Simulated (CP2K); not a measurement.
# NEXAFS of ammonium dihydrate from linear-response TDDFT, part 2 of 2

Where do the core excitations of ammonium dihydrate lie (N K and O K edges), and which settings decide that?

CP2K 2026.2; core excitations of ammonium dihydrate by linear-response TDDFT with core-valence separation.

So far. Step 2 (Relaxing the start structure): The optimisation converged. Bond lengths (Å): N–H 1.025 to 1.063, O–H 0.973. Step 4 (GW2X correction, N K edge): Against PBEh(45%) in aug-cc-pVDZ, the leading line moves by +6.48 eV, to 407.37 eV.

## Step 6: GW2X correction, O K edge

Level of this step: core excitations by linear-response TDDFT with core-valence separation, all-electron GAPW, PBEh(45%), GW2X correction of the core level (CP2K).

Changed: GW2X switched on. The orbitals of the earlier run with this functional and basis are copied in, so most of the SCF is skipped.

run.inp reads:

```
&GLOBAL
  PROJECT mol
  RUN_TYPE ENERGY
  PRINT_LEVEL LOW
  PREFERRED_DIAG_LIBRARY SCALAPACK
&END GLOBAL
&FORCE_EVAL
  &DFT
    BASIS_SET_FILE_NAME EMSL_BASIS_SETS
    POTENTIAL_FILE_NAME POTENTIAL
    AUTO_BASIS RI_XAS MEDIUM
    CHARGE 1
    &MGRID
      CUTOFF 300
      REL_CUTOFF 50
      NGRIDS 5
    &END MGRID
    &QS
      METHOD GAPW
    &END QS
    &POISSON
      PERIODIC NONE
      PSOLVER WAVELET
    &END POISSON
    &SCF
      SCF_GUESS RESTART
      EPS_SCF 1.0E-07
      MAX_SCF 60
    &END SCF
    &XC
      &XC_FUNCTIONAL
        &HYB_GGA_XC_PBEH
          _BETA 0.45
        &END HYB_GGA_XC_PBEH
      &END XC_FUNCTIONAL
      &HF
        FRACTION 0.45
        &MEMORY
          MAX_MEMORY 4800
        &END MEMORY
      &END HF
    &END XC
    &XAS_TDP
      &DONOR_STATES
        DEFINE_EXCITED BY_INDEX
        ATOM_LIST 2 3
        STATE_TYPES 1s 1s
        N_SEARCH 3
        LOCALIZE
      &END DONOR_STATES
      TAMM_DANCOFF T
      N_EXCITED 24
      GRID O 150 200
      &KERNEL
        RI_REGION 3
        &XC_FUNCTIONAL
          &HYB_GGA_XC_PBEH
            _BETA 0.45
          &END HYB_GGA_XC_PBEH
        &END XC_FUNCTIONAL
        &EXACT_EXCHANGE
          FRACTION 0.45
        &END EXACT_EXCHANGE
      &END KERNEL
      &GW2X
      &END GW2X
    &END XAS_TDP
    &LOCALIZE
    &END LOCALIZE
  &END DFT
  &SUBSYS
    &CELL
      ABC 14 14 14
      PERIODIC NONE
    &END CELL
    &TOPOLOGY
      &CENTER_COORDINATES
      &END CENTER_COORDINATES
    &END TOPOLOGY
    &COORD
      N     0.036188    0.939371    0.090195
      O    -1.845640   -0.604551    1.243606
      O     1.807549   -0.515443   -1.339794
      H    -0.711557    0.321564    0.524108
      H    -0.398961    1.626695   -0.533753
      H     0.528057    1.442083    0.836816
      H     0.732304    0.357550   -0.462377
      H    -2.793636   -0.401832    1.331423
      H    -1.734070   -1.496402    1.617114
      H     1.610471   -1.288771   -1.897192
      H     2.769295   -0.380263   -1.410144
    &END COORD
    &KIND N
      BASIS_SET aug-cc-pVDZ
      POTENTIAL ALL
    &END KIND
    &KIND O
      BASIS_SET aug-cc-pVDZ
      POTENTIAL ALL
    &END KIND
    &KIND H
      BASIS_SET aug-cc-pVDZ
      POTENTIAL ALL
    &END KIND
  &END SUBSYS
&END FORCE_EVAL
```

Started as:

```console
> OMP_NUM_THREADS=2 cp2k.psmp -i run.inp -o run.out
```

Numbers of over 12 decimals in the logs are rounded to 6 here.

What it wrote:

```text
 [... SCF ...]
 Total energy:                                              -209.629079
 [...]
  # Start of calculations for donor state of type 1s for atom   2 of kind O
    The following localized MO(s) have been associated with the donor state(s)
    based on the overlap with the components of a minimal STO basis:
                                             Spin   MO index     overlap(sum)
                                                1          1          0.99800
[...]
4                        0.000013
      Final GW2X shift for this donor MO (eV):   6.052382
    Calculations done:
    First singlet XAS excitation energy (eV):                536.798004
    Ionization potentials for XPS (GW2X):                    544.251917
  !===========================================================================!
  !     End of TDDFPT driven X-rays absorption spectroscopy calculations      !
  !===========================================================================!
 ENERGY| Total FORCE_EVAL ( QS ) energy [hartree]           -208.673174
```

Elapsed: 17 s, on 2 threads of Arm Neoverse V1, shared host; peak memory 1.6 GiB.

The closing ENERGY line (-208.673 Ha) differs from the SCF total energy (-209.629 Ha); it is printed after the GW2X step and isn't used here.

Against PBEh(45%) in aug-cc-pVDZ, the leading lines move by +6.06 eV (O2, to 538.26) and +6.06 eV (O3, to 538.25).

```csv
atom,GW2X shift (eV),core ionisation energy (eV),leading line (eV),term value (eV)
O2,6.05,544.27,538.26,6.01
O3,6.05,544.25,538.25,6.00
```

## Step 7: Another functional, N K edge

Changed: functional from PBEh(45%) to PBE.

run.inp reads:

```
&GLOBAL
  PROJECT mol
  RUN_TYPE ENERGY
  PRINT_LEVEL LOW
  PREFERRED_DIAG_LIBRARY SCALAPACK
&END GLOBAL
&FORCE_EVAL
  &DFT
    BASIS_SET_FILE_NAME EMSL_BASIS_SETS
    POTENTIAL_FILE_NAME POTENTIAL
    AUTO_BASIS RI_XAS MEDIUM
    CHARGE 1
    &MGRID
      CUTOFF 300
      REL_CUTOFF 50
      NGRIDS 5
    &END MGRID
    &QS
      METHOD GAPW
    &END QS
    &POISSON
      PERIODIC NONE
      PSOLVER WAVELET
    &END POISSON
    &SCF
      SCF_GUESS ATOMIC
      EPS_SCF 1.0E-07
      MAX_SCF 60
    &END SCF
    &XC
      &XC_FUNCTIONAL
        &PBE
        &END PBE
      &END XC_FUNCTIONAL
    &END XC
    &XAS_TDP
      &DONOR_STATES
        DEFINE_EXCITED BY_INDEX
        ATOM_LIST 1
        STATE_TYPES 1s
        N_SEARCH 3
        LOCALIZE
      &END DONOR_STATES
      TAMM_DANCOFF T
      N_EXCITED 24
      GRID N 150 200
      &KERNEL
        RI_REGION 3
        &XC_FUNCTIONAL
          &PBE
          &END PBE
        &END XC_FUNCTIONAL
      &END KERNEL
    &END XAS_TDP
    &LOCALIZE
    &END LOCALIZE
  &END DFT
  &SUBSYS
    &CELL
      ABC 14 14 14
      PERIODIC NONE
    &END CELL
    &TOPOLOGY
      &CENTER_COORDINATES
      &END CENTER_COORDINATES
    &END TOPOLOGY
    &COORD
      N     0.036188    0.939371    0.090195
      O    -1.845640   -0.604551    1.243606
      O     1.807549   -0.515443   -1.339794
      H    -0.711557    0.321564    0.524108
      H    -0.398961    1.626695   -0.533753
      H     0.528057    1.442083    0.836816
      H     0.732304    0.357550   -0.462377
      H    -2.793636   -0.401832    1.331423
      H    -1.734070   -1.496402    1.617114
      H     1.610471   -1.288771   -1.897192
      H     2.769295   -0.380263   -1.410144
    &END COORD
    &KIND N
      BASIS_SET aug-cc-pVDZ
      POTENTIAL ALL
    &END KIND
    &KIND O
      BASIS_SET aug-cc-pVDZ
      POTENTIAL ALL
    &END KIND
    &KIND H
      BASIS_SET aug-cc-pVDZ
      POTENTIAL ALL
    &END KIND
  &END SUBSYS
&END FORCE_EVAL
```

What it wrote:

```text
 [... SCF ...]
 Total energy:                                              -209.609167
 [...]
  # Start of calculations for donor state of type 1s for atom   1 of kind N
    The following localized MO(s) have been associated with the donor state(s)
    based on the overlap with the components of a minimal STO basis:
                                             Spin   MO index     overlap(sum)
                                                1          3          0.99547
    The next best overlap for spin 1 is 0.00000 for MO with index    1
    Mulliken population analysis retricted to the associated MO(s) yields:
                                                  Spin  MO index     charge
                                                     1         3      0.996
    Calculations done:
    First singlet XAS excitation energy (eV):                382.850288
  !===========================================================================!
  !     End of TDDFPT driven X-rays absorption spectroscopy calculations      !
  !===========================================================================!
 ENERGY| Total FORCE_EVAL ( QS ) energy [hartree]           -209.609167
```

Elapsed: 34 s, on 2 threads; peak memory 1.3 GiB.

Against PBEh(45%) in aug-cc-pVDZ, the leading line moves by -16.89 eV, to 384.00 eV; the strength of N1's goes from 0.0411 to 0.0063, so the two may not be the same state. The next line of N1 over the strength cut lies 0.71 eV higher, against 0.97.

## Step 8: Another basis, N K edge

Changed: basis from aug-cc-pVDZ to pc-1.

run.inp reads:

```
&GLOBAL
  PROJECT mol
  RUN_TYPE ENERGY
  PRINT_LEVEL LOW
  PREFERRED_DIAG_LIBRARY SCALAPACK
&END GLOBAL
&FORCE_EVAL
  &DFT
    BASIS_SET_FILE_NAME EMSL_BASIS_SETS
    POTENTIAL_FILE_NAME POTENTIAL
    AUTO_BASIS RI_XAS MEDIUM
    CHARGE 1
    &MGRID
      CUTOFF 300
      REL_CUTOFF 50
      NGRIDS 5
    &END MGRID
    &QS
      METHOD GAPW
    &END QS
    &POISSON
      PERIODIC NONE
      PSOLVER WAVELET
    &END POISSON
    &SCF
      SCF_GUESS ATOMIC
      EPS_SCF 1.0E-07
      MAX_SCF 60
    &END SCF
    &XC
      &XC_FUNCTIONAL
        &HYB_GGA_XC_PBEH
          _BETA 0.45
        &END HYB_GGA_XC_PBEH
      &END XC_FUNCTIONAL
      &HF
        FRACTION 0.45
        &MEMORY
          MAX_MEMORY 4800
        &END MEMORY
      &END HF
    &END XC
    &XAS_TDP
      &DONOR_STATES
        DEFINE_EXCITED BY_INDEX
        ATOM_LIST 1
        STATE_TYPES 1s
        N_SEARCH 3
        LOCALIZE
      &END DONOR_STATES
      TAMM_DANCOFF T
      N_EXCITED 24
      GRID N 150 200
      &KERNEL
        RI_REGION 3
        &XC_FUNCTIONAL
          &HYB_GGA_XC_PBEH
            _BETA 0.45
          &END HYB_GGA_XC_PBEH
        &END XC_FUNCTIONAL
        &EXACT_EXCHANGE
          FRACTION 0.45
        &END EXACT_EXCHANGE
      &END KERNEL
    &END XAS_TDP
    &LOCALIZE
    &END LOCALIZE
  &END DFT
  &SUBSYS
    &CELL
      ABC 14 14 14
      PERIODIC NONE
    &END CELL
    &TOPOLOGY
      &CENTER_COORDINATES
      &END CENTER_COORDINATES
    &END TOPOLOGY
    &COORD
      N     0.036188    0.939371    0.090195
      O    -1.845640   -0.604551    1.243606
      O     1.807549   -0.515443   -1.339794
      H    -0.711557    0.321564    0.524108
      H    -0.398961    1.626695   -0.533753
      H     0.528057    1.442083    0.836816
      H     0.732304    0.357550   -0.462377
      H    -2.793636   -0.401832    1.331423
      H    -1.734070   -1.496402    1.617114
      H     1.610471   -1.288771   -1.897192
      H     2.769295   -0.380263   -1.410144
    &END COORD
    &KIND N
      BASIS_SET pc-1
      POTENTIAL ALL
    &END KIND
    &KIND O
      BASIS_SET pc-1
      POTENTIAL ALL
    &END KIND
    &KIND H
      BASIS_SET pc-1
      POTENTIAL ALL
    &END KIND
  &END SUBSYS
&END FORCE_EVAL
```

What it wrote:

```text
 [... SCF ...]
 Total energy:                                              -209.545122
 [...]
  # Start of calculations for donor state of type 1s for atom   1 of kind N
    The following localized MO(s) have been associated with the donor state(s)
    based on the overlap with the components of a minimal STO basis:
                                             Spin   MO index     overlap(sum)
                                                1          3          0.99938
    The next best overlap for spin 1 is 0.00000 for MO with index    1
    Mulliken population analysis retricted to the associated MO(s) yields:
                                                  Spin  MO index     charge
                                                     1         3      1.000
    Calculations done:
    First singlet XAS excitation energy (eV):                399.831178
  !===========================================================================!
  !     End of TDDFPT driven X-rays absorption spectroscopy calculations      !
  !===========================================================================!
 ENERGY| Total FORCE_EVAL ( QS ) energy [hartree]           -209.545122
```

The job ended after 30 s (2 threads; peak memory 1.4 GiB).

Against PBEh(45%) in aug-cc-pVDZ, the leading line moves by -0.18 eV, to 400.71 eV; the strength of N1's goes from 0.0411 to 0.0466. The next line of N1 over the strength cut lies 1.35 eV higher, against 0.97.

```csv
atom,energy (eV),states,"strength, one atom"
"N1 (bonded to 4 H, gives 2 H bonds)",399.83,1,0.0114
,400.71,1,0.0466
,402.06,1,0.0262
,402.48,1,0.0250
```

## Step 9: Another functional, O K edge

Changed: functional from PBEh(45%) to PBE. The orbitals of the earlier run with this functional and basis are copied in, so most of the SCF is skipped.

run.inp reads:

```
&GLOBAL
  PROJECT mol
  RUN_TYPE ENERGY
  PRINT_LEVEL LOW
  PREFERRED_DIAG_LIBRARY SCALAPACK
&END GLOBAL
&FORCE_EVAL
  &DFT
    BASIS_SET_FILE_NAME EMSL_BASIS_SETS
    POTENTIAL_FILE_NAME POTENTIAL
    AUTO_BASIS RI_XAS MEDIUM
    CHARGE 1
    &MGRID
      CUTOFF 300
      REL_CUTOFF 50
      NGRIDS 5
    &END MGRID
    &QS
      METHOD GAPW
    &END QS
    &POISSON
      PERIODIC NONE
      PSOLVER WAVELET
    &END POISSON
    &SCF
      SCF_GUESS RESTART
      EPS_SCF 1.0E-07
      MAX_SCF 60
    &END SCF
    &XC
      &XC_FUNCTIONAL
        &PBE
        &END PBE
      &END XC_FUNCTIONAL
    &END XC
    &XAS_TDP
      &DONOR_STATES
        DEFINE_EXCITED BY_INDEX
        ATOM_LIST 2 3
        STATE_TYPES 1s 1s
        N_SEARCH 3
        LOCALIZE
      &END DONOR_STATES
      TAMM_DANCOFF T
      N_EXCITED 24
      GRID O 150 200
      &KERNEL
        RI_REGION 3
        &XC_FUNCTIONAL
          &PBE
          &END PBE
        &END XC_FUNCTIONAL
      &END KERNEL
    &END XAS_TDP
    &LOCALIZE
    &END LOCALIZE
  &END DFT
  &SUBSYS
    &CELL
      ABC 14 14 14
      PERIODIC NONE
    &END CELL
    &TOPOLOGY
      &CENTER_COORDINATES
      &END CENTER_COORDINATES
    &END TOPOLOGY
    &COORD
      N     0.036188    0.939371    0.090195
      O    -1.845640   -0.604551    1.243606
      O     1.807549   -0.515443   -1.339794
      H    -0.711557    0.321564    0.524108
      H    -0.398961    1.626695   -0.533753
      H     0.528057    1.442083    0.836816
      H     0.732304    0.357550   -0.462377
      H    -2.793636   -0.401832    1.331423
      H    -1.734070   -1.496402    1.617114
      H     1.610471   -1.288771   -1.897192
      H     2.769295   -0.380263   -1.410144
    &END COORD
    &KIND N
      BASIS_SET aug-cc-pVDZ
      POTENTIAL ALL
    &END KIND
    &KIND O
      BASIS_SET aug-cc-pVDZ
      POTENTIAL ALL
    &END KIND
    &KIND H
      BASIS_SET aug-cc-pVDZ
      POTENTIAL ALL
    &END KIND
  &END SUBSYS
&END FORCE_EVAL
```

What it wrote:

```text
 [... SCF ...]
 Total energy:                                              -209.609167
 [...]
  # Start of calculations for donor state of type 1s for atom   2 of kind O
    The following localized MO(s) have been associated with the donor state(s)
    based on the overlap with the components of a minimal STO basis:
                                             Spin   MO index     overlap(sum)
                                                1          1          0.99730
[...]
Mulliken population analysis retricted to the associated MO(s) yields:
                                                  Spin  MO index     charge
                                                     1         2      0.998
    Calculations done:
    First singlet XAS excitation energy (eV):                510.778612
  !===========================================================================!
  !     End of TDDFPT driven X-rays absorption spectroscopy calculations      !
  !===========================================================================!
 ENERGY| Total FORCE_EVAL ( QS ) energy [hartree]           -209.609167
```

Elapsed: 10 s, on 2 threads; peak memory 1.3 GiB.

For O2 and O3 the rule picks another line of the list in the two runs, so no shift is given.

## Step 10: Another basis, O K edge

Changed: basis from aug-cc-pVDZ to pc-1. The orbitals of the earlier run with this functional and basis are copied in, so most of the SCF is skipped.

run.inp reads:

```
&GLOBAL
  PROJECT mol
  RUN_TYPE ENERGY
  PRINT_LEVEL LOW
  PREFERRED_DIAG_LIBRARY SCALAPACK
&END GLOBAL
&FORCE_EVAL
  &DFT
    BASIS_SET_FILE_NAME EMSL_BASIS_SETS
    POTENTIAL_FILE_NAME POTENTIAL
    AUTO_BASIS RI_XAS MEDIUM
    CHARGE 1
    &MGRID
      CUTOFF 300
      REL_CUTOFF 50
      NGRIDS 5
    &END MGRID
    &QS
      METHOD GAPW
    &END QS
    &POISSON
      PERIODIC NONE
      PSOLVER WAVELET
    &END POISSON
    &SCF
      SCF_GUESS RESTART
      EPS_SCF 1.0E-07
      MAX_SCF 60
    &END SCF
    &XC
      &XC_FUNCTIONAL
        &HYB_GGA_XC_PBEH
          _BETA 0.45
        &END HYB_GGA_XC_PBEH
      &END XC_FUNCTIONAL
      &HF
        FRACTION 0.45
        &MEMORY
          MAX_MEMORY 4800
        &END MEMORY
      &END HF
    &END XC
    &XAS_TDP
      &DONOR_STATES
        DEFINE_EXCITED BY_INDEX
        ATOM_LIST 2 3
        STATE_TYPES 1s 1s
        N_SEARCH 3
        LOCALIZE
      &END DONOR_STATES
      TAMM_DANCOFF T
      N_EXCITED 24
      GRID O 150 200
      &KERNEL
        RI_REGION 3
        &XC_FUNCTIONAL
          &HYB_GGA_XC_PBEH
            _BETA 0.45
          &END HYB_GGA_XC_PBEH
        &END XC_FUNCTIONAL
        &EXACT_EXCHANGE
          FRACTION 0.45
        &END EXACT_EXCHANGE
      &END KERNEL
    &END XAS_TDP
    &LOCALIZE
    &END LOCALIZE
  &END DFT
  &SUBSYS
    &CELL
      ABC 14 14 14
      PERIODIC NONE
    &END CELL
    &TOPOLOGY
      &CENTER_COORDINATES
      &END CENTER_COORDINATES
    &END TOPOLOGY
    &COORD
      N     0.036188    0.939371    0.090195
      O    -1.845640   -0.604551    1.243606
      O     1.807549   -0.515443   -1.339794
      H    -0.711557    0.321564    0.524108
      H    -0.398961    1.626695   -0.533753
      H     0.528057    1.442083    0.836816
      H     0.732304    0.357550   -0.462377
      H    -2.793636   -0.401832    1.331423
      H    -1.734070   -1.496402    1.617114
      H     1.610471   -1.288771   -1.897192
      H     2.769295   -0.380263   -1.410144
    &END COORD
    &KIND N
      BASIS_SET pc-1
      POTENTIAL ALL
    &END KIND
    &KIND O
      BASIS_SET pc-1
      POTENTIAL ALL
    &END KIND
    &KIND H
      BASIS_SET pc-1
      POTENTIAL ALL
    &END KIND
  &END SUBSYS
&END FORCE_EVAL
```

What it wrote:

```text
 [... SCF ...]
 Total energy:                                              -209.545122
 [...]
  # Start of calculations for donor state of type 1s for atom   2 of kind O
    The following localized MO(s) have been associated with the donor state(s)
    based on the overlap with the components of a minimal STO basis:
                                             Spin   MO index     overlap(sum)
                                                1          1          0.99955
[...]
Mulliken population analysis retricted to the associated MO(s) yields:
                                                  Spin  MO index     charge
                                                     1         2      1.000
    Calculations done:
    First singlet XAS excitation energy (eV):                530.337789
  !===========================================================================!
  !     End of TDDFPT driven X-rays absorption spectroscopy calculations      !
  !===========================================================================!
 ENERGY| Total FORCE_EVAL ( QS ) energy [hartree]           -209.545122
```

Run time: 8.6 s. Hardware: 2 threads; peak memory 1.4 GiB; 14 s of CPU time.

Against PBEh(45%) in aug-cc-pVDZ, the leading lines move by -0.44 eV (O2, to 531.76) and -0.44 eV (O3, to 531.75); the strength of O2's goes from 0.0365 to 0.0434. The next line of O2 over the strength cut lies 0.82 eV higher, against 0.38.

```csv
atom,energy (eV),states,"strength, one atom"
"O2 (bonded to 2 H, takes 1 H bond)",530.35,1,0.0126
,531.76,1,0.0434
,532.58,1,0.0076
,535.50,1,0.0175
"O3 (bonded to 2 H, takes 1 H bond)",530.34,1,0.0125
,531.75,1,0.0434
,532.56,1,0.0076
,535.46,1,0.0175
```

## Step 11: The N K edge level by level

```csv
level,exact exchange (%),N1 (eV)
PBE,0,384.00*
PBEh(45%),45,400.89*
PBEh(45%) + GW2X,45,407.37*
```

Leading lines; a star marks one with a weaker line over the strength cut below it.

## Step 12: The O K edge level by level

```csv
level,exact exchange (%),O2 (eV),O3 (eV)
PBE,0,512.04,512.02
PBEh(45%),45,532.20*,532.19*
PBEh(45%) + GW2X,45,538.26*,538.25*
```

Leading lines; a star marks one with a weaker line over the strength cut below it.

## Step 13: Results

| Item | Value |
| --- | --- |
| N 1s ionisation energy, PBEh(45%) + GW2X | N1 413.99 eV |
| O 1s ionisation energy, PBEh(45%) + GW2X | O2 544.27 and O3 544.25 eV |
| N K edge, leading lines, PBEh(45%) + GW2X | N1 407.37 eV |
| O K edge, leading lines, PBEh(45%) + GW2X | O2 538.26 eV and O3 538.25 eV |

At PBEh(45%) + GW2X the leading lines run from O3 (bonded to 2 H, takes 1 H bond) to O2 (bonded to 2 H, takes 1 H bond) over 0.01 eV. Lines are vertical, at one geometry, with no vibrational structure. GW2X ionisation energies and lines can be off by 1 to 2 eV either way, and a good line position may hide errors that cancel. These values hold no scalar relativity, about 0.2 eV for N 1s. Rydberg lines, and the discretised continuum above threshold, depend on the basis and the box. This is one low-energy arrangement of the cluster, relaxed without a dispersion correction; others exist. The ion (charge +1) is isolated, with no counter-ion or solvent.

[Banner, clock and machine lines of the logs are left out without a mark of their own.]

[Logs are printed without paths, hosts, clocks, repeated set-up lines and the standing remarks that a program may print on its own settings, such as how far it seeks lower states.]

[Hosts, paths, dates, database ids (printed as entryN), source tags and the programs' standing remarks are cut or masked in the printed files.]
